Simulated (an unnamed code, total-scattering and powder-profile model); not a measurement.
# KAl3: G(r) from the structure

Space group P-6m2 (no. 187), a = 3.1166 Å, c = 10.2055 Å.

| site | atom | x | y | z |
| --- | --- | --- | --- | --- |
| 1a | K | 0 | 0 | 0 |
| 2i | Al | 2/3 | 1/3 | 0.7079 |
| 1b | Al | 0 | 0 | 1/2 |

The structure is made up (other elements in a known structure type) and was relaxed with DFT (r2SCAN) in that symmetry; it need not be stable.

Simulated PDF in the usual small-box form: Gaussian pair peaks weighted by bi bj/⟨b⟩² (atomic numbers for X-rays), the baseline −4πρ₀r, resolution damping and a Fourier cut at Qmax. Settings: X-ray weights (bi = Z), Uiso K 0.0053, Al 0.0057 Å², Qmax 25 Å⁻¹, Qdamp 0.045 Å⁻¹, Qbroad 0.01 Å⁻¹, δ₂ 4 Å², r up to 8.0 Å.

Predict G(r) up to 8 Å.

| maximum (Å) | G (Å⁻²) | heaviest pairs near it |
| --- | --- | --- |
| 2.78 | 2.9 | Al–Al 2.782 Å, 4 per Al on average |
| 3.12 | 7.7 | Al–Al 3.117 Å, 6 per Al on average; K–K 3.117 Å, 6 per K on average |
| 3.47 | 2.5 | K–Al 3.482 Å, 6 per K on average |
| 4.18 | 0.3 | Al–Al 4.178 to 4.244 Å, 4.7 per Al on average |

Weights bi bj/⟨b⟩² an atom pair: K–K 1.72, K–Al 1.17, Al–Al 0.80.

Maxima of clear prominence from the shortest distance on, r in Å (G in Å⁻²): 2.78 (2.9), 3.12 (7.7), 3.47 (2.5), 4.18 (0.3), 4.67 (0.4), 5.29 (4.1), 5.98 (1.6), 6.82 (0.9), 7.14 (-0.2), 7.46 (3.0).

Cost of the run (unnamed code, cell relaxation, r2SCAN, KAl3, 4 atoms, k-mesh 9×9×3, cutoff 500 eV): 34 s of wall time on 4 threads of Arm Neoverse N1, shared host.

[A formula made up here can match a known compound.]
